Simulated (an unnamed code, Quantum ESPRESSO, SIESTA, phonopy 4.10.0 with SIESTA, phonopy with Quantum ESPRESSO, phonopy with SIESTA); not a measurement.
# GaH3 (Pm-3m): converging finite-displacement phonons, part 3 of 3

Wanted: convergence of finite-displacement phonons of GaH3 (Pm-3m).

Quantum ESPRESSO 7.5; DFT PBE, scalar-relativistic, plane waves, JTH PAW pseudopotentials (first level; the others are named where they enter).

So far, highest optical zone-centre mode (no LO-TO term) (cm⁻¹): step 5 (from forces to phonons, Quantum ESPRESSO PBE (own cell)) 1571; step 7 (from forces to phonons, k mesh 16×16×16) 1632; step 10 (from forces to phonons, k mesh 4×4×4) 1611; step 13 (force constants by phonopy, k mesh 6×6×6) 1636; step 16 (force constants by phonopy, k mesh 9×9×9) 1634.

The structure was built from a prototype and need not be the compound's stable phase.

**18. Displaced cells, k mesh 12×12×12**

Level of this step: DFT PBE, numerical atomic orbitals (SZP), PseudoDojo norm-conserving pseudopotentials converted to PSML (SIESTA).

Contents of forces.py:

```python
import os
import numpy as np
from ase.io import read, write
from ase.units import Rydberg
from ase.calculators.siesta import Siesta
from ase.calculators.siesta.parameters import Species
from glob import glob

def calculator(label):
    return Siesta(label='siesta', directory=label, command='mpirun -n 4 siesta < PREFIX.fdf > PREFIX.out', xc='PBE', basis_set='SZP',
                  energy_shift=0.002 * Rydberg, mesh_cutoff=800 * Rydberg, spin='non-polarized', pseudo_path=os.path.abspath('pseudo'), symlink_pseudos=True,
                  species=[Species(symbol=e, basis_set='SZP', pseudopotential=e + '.psml') for e in ['Ga', 'H']],
                  fdf_arguments={'kgrid.MonkhorstPack': ['12 0 0 0.0', '0 12 0 0.0', '0 0 12 0.0'], 'SCF.DM.Tolerance': 1e-6, 'MaxSCFIterations': 200, 'SCF.MustConverge': True,
                                 'ElectronicTemperature': '0.1 eV', 'SCF.Mixer.Weight': 0.2, 'SCF.Mixer.History': 8, 'Diag.ParallelOverK': True,
                                 'Grid.CellSampling': ['0.5 0.5 0.0', '0.5 0.0 0.5', '0.0 0.5 0.5']})

forces = []
for name in sorted(glob('POSCAR-*')):
    atoms = read(name, format='vasp')
    atoms.calc = calculator(name.replace('POSCAR', 'disp'))
    forces.append(atoms.get_forces())
    print(name, 'energy', round(atoms.get_potential_energy(), 6), 'eV  largest force', round(float(abs(forces[-1]).max()), 5), 'eV/A', flush=True)
np.save('forces.npy', np.array(forces))
```

Contents of POSCAR:

```
Ga H 
 1.0000000000000000
     3.4986538999999985    0.0000000000000000    0.0000000000000000
     0.0000000000000000    3.4986538999999985    0.0000000000000000
     0.0000000000000000    0.0000000000000000    3.4986538999999985
 Ga  H  
   1   3
Direct
  0.0000000000000000  0.0000000000000000  0.0000000000000000
  0.5000000000000000  0.0000000000000000  0.0000000000000000
  0.0000000000000000  0.5000000000000000  0.0000000000000000
  0.0000000000000000  0.0000000000000000  0.5000000000000000
```

Contents of displace.py:

```python
import phonopy
from phonopy.interface.calculator import read_crystal_structure, write_supercells_with_displacements

cell, info = read_crystal_structure('POSCAR', interface_mode='vasp')
ph = phonopy.Phonopy(cell, supercell_matrix=[1, 1, 1], primitive_matrix='P')
ph.generate_displacements(distance=0.02)
write_supercells_with_displacements('vasp', ph.supercell, ph.supercells_with_displacements)
ph.save('phonopy_disp.yaml')
print(len(ph.supercells_with_displacements), 'displaced supercells of', len(ph.supercell), 'atoms')
```

On the command line:

```console
$ python displace.py
$ python forces.py
```

Log:

```text
POSCAR-001 energy -2126.610485 eV  largest force 0.10656 eV/A
POSCAR-002 energy -2126.610213 eV  largest force 0.12811 eV/A
```

The largest force components lie between 0.11 and 0.13 eV/Å.

**19. Force constants by phonopy, k mesh 12×12×12**

Contents of phonons.py:

```python
import numpy as np
import phonopy

ph = phonopy.load('phonopy_disp.yaml', produce_fc=False, is_nac=False)
f = np.load('forces.npy')
ph.forces = f - f.mean(axis=1, keepdims=True)
ph.produce_force_constants()
ph.symmetrize_force_constants()
ph.run_qpoints([[0, 0, 0]])
print('THz', np.round(ph.qpoints.frequencies[0], 3))
ph.set_irreps([0, 0, 0], degeneracy_tolerance=0.05)
ph.show_irreps()
```

On the command line:

```console
$ python phonons.py
```

Log:

```text
THz [-0.    -0.     0.     6.33   6.33   6.33  12.442 12.442 12.442 48.891
 48.891 48.891]

-------------------------------
  Irreducible representations
-------------------------------
q-point: [0. 0. 0.]
Point group: m-3m
Point group at q-point: m-3m

Original rotation matrices:

     1         2         3         4         5         6
 --------  --------  --------  --------  --------  --------
  1  0  0  -1  0  0   0 -1  0   0  1  0  -1  0  0   1  0  0
  0  1  0   0 -1  0   1  0  0  -1  0  0   0 -1  0   0  1  0
  0  0  1   0  0 -1   0  0  1   0  0 -1   0  0  1   0  0 -1

     7         8         9        10        11        12
 --------  --------  --------  --------  --------  --------
[...]
13        14        15        16        17        18
 --------  --------  --------  --------  --------  --------
[...]
37        38        39        40        41        42
[...]
43        44        45        46        47        48
[...]
Transformation matrix:

 1.000  0.000  0.000
 0.000  1.000  0.000
 0.000  0.000  1.000
[...]
C4^2       sgh       C2        sgd       C3        S6
[...]
C2        sgd       C3        S6        C4        S4
[...]
C3        S6        C2        sgd       C3        S6
[...]
C4        S4        C3        S6        C4        S4
[...]
C3        S6        C2        sgd       C3        S6
 --------  --------  --------  --------  --------  --------
[...]
C2        sgd       C3        S6        C4        S4
 --------  --------  --------  --------  --------  --------
[...]
0  0 -1   0  0  1   0  0 -1   0  0  1   0  0 -1   0  0  1
  0 -1  0   0  1  0  -1  0  0   1  0  0   0  1  0   0 -1  0

Character table:

  1 (  -0.000): T1u
    ( 3,   0.0) ( 3, 180.0) ( 1,   0.0) ( 1, 180.0) ( 1, 180.0) ( 1,   0.0)
    ( 1,   0.0) ( 1, 180.0) ( 1, 180.0) ( 1,   0.0) ( 1, 180.0) ( 1,   0.0)
    ( 1, 180.0) ( 1,   0.0) ( 1, 180.0) ( 1,   0.0) ( 0,   0.0) ( 0,   0.0)
[...]
4 (   6.330): T1u
[...]
7 (  12.442): T2u
[...]
10 (  48.891): T1u
[...]
( 0,   0.0) ( 0,   0.0) ( 1, 180.0) ( 1,   0.0) ( 0,   0.0) ( 0,   0.0)
    ( 1, 180.0) ( 1,   0.0) ( 0,   0.0) ( 0,   0.0) ( 1,   0.0) ( 1, 180.0)
```

The highest optical mode goes from 1571 cm⁻¹ in the first run to 1631 cm⁻¹ in the same cell.

**20. Side by side: Quantum ESPRESSO PBE JTH PAW 50 (own cell) and SIESTA PBE SZP, k 12x12x12**

Worked out from the results:

```yaml
root_mean_square_difference: 97.85 cm⁻¹
largest_difference: 126.8 cm⁻¹
```

Optical modes, paired by symmetry label. Frequencies side by side, by row:

```tsv
q (reciprocal lattice)	mode	Quantum ESPRESSO PBE JTH PAW 50 (own cell) (cm⁻¹)	SIESTA PBE SZP, k 12x12x12 (cm⁻¹)
0 0 0	4	337.9	211.2
0 0 0	5	337.9	211.2
0 0 0	6	337.9	211.2
0 0 0	7	510.4	415
0 0 0	8	510.4	415
0 0 0	9	510.4	415
0 0 0	10	1571	1631
0 0 0	11	1571	1631
0 0 0	12	1571	1631
```

The largest difference on the solved modes is 126.8 cm⁻¹, 8.1 % of the first level's highest frequency, on a mode that goes from 338 to 211 cm⁻¹.

**21. All levels side by side**

Results are set side by side.

Optical modes at the zone centre, no LO-TO term. Levels:

```tsv
level	volume (Å³/atom)	highest (cm⁻¹)	median (cm⁻¹)	lowest optical (cm⁻¹)	imaginary modes
Quantum ESPRESSO PBE JTH PAW 50 (own cell)	10.71	1571	510.4	337.9	0
SIESTA PBE SZP, k 16x16x16	10.71	1632	413.4	221.7	0
SIESTA PBE SZP, k 4x4x4	10.71	1611	362.7	93.2	0
SIESTA PBE SZP, k 6x6x6	10.71	1636	426	237.1	0
SIESTA PBE SZP, k 9x9x9	10.71	1634	413.4	220.1	0
SIESTA PBE SZP, k 12x12x12	10.71	1631	415	211.2	0
```

The highest mode spans 1571.3 to 1636.3 cm⁻¹ over the rows.

**22. Summary of results**

- space group after relaxation: Pm-3m
- highest and lowest optical mode, Quantum ESPRESSO PBE JTH PAW 50 (own cell): 1571 and 338 cm⁻¹
- highest and lowest optical mode, SIESTA PBE SZP, k 16x16x16: 1632 and 222 cm⁻¹
- highest and lowest optical mode, SIESTA PBE SZP, k 4x4x4: 1611 and 93 cm⁻¹
- highest and lowest optical mode, SIESTA PBE SZP, k 6x6x6: 1636 and 237 cm⁻¹
- highest and lowest optical mode, SIESTA PBE SZP, k 9x9x9: 1634 and 220 cm⁻¹
- highest and lowest optical mode, SIESTA PBE SZP, k 12x12x12: 1631 and 211 cm⁻¹
- highest optical zone-centre mode (no LO-TO term) (first level): 1571 cm⁻¹

Beside k 16x16x16, k 6x6x6, k 9x9x9 and k 12x12x12 hold all modes within the tolerance of 16 cm⁻¹, while k 4x4x4 moves one by 128.5 cm⁻¹. Against the plane-wave reference k 16x16x16 misses by 6.0 % of its highest frequency (root mean square), an offset that the series doesn't resolve (program, basis, potentials). With Quantum ESPRESSO PBE the optical modes of GaH3 at the zone centre run from 338 to 1571 cm⁻¹, so it is stable at Γ. No row of the table has an imaginary mode at the zone centre; other wavevectors were not solved. All members share one cell. These are harmonic frequencies at zero temperature: anharmonic shifts and linewidths and thermal expansion are left out. In a metal the frequencies hang on the k mesh and the smearing, most of all near Kohn anomalies. The structure is a hypothetical one, built on a prototype. The electrons are smeared by 0.1 eV in the forces, which acts like an electron temperature; in a metal or semimetal, modes can move by several per cent with it and with the k mesh.

[Host names and launcher messages were left out of these logs when they were recorded.]

[Logs are printed without paths, hosts, clocks, repeated set-up lines and the standing remarks that a program may print on its own settings, such as how far it seeks lower states.]

[Hosts, paths, dates, database ids (printed as entryN), source tags and the programs' standing remarks are cut or masked in the printed files.]
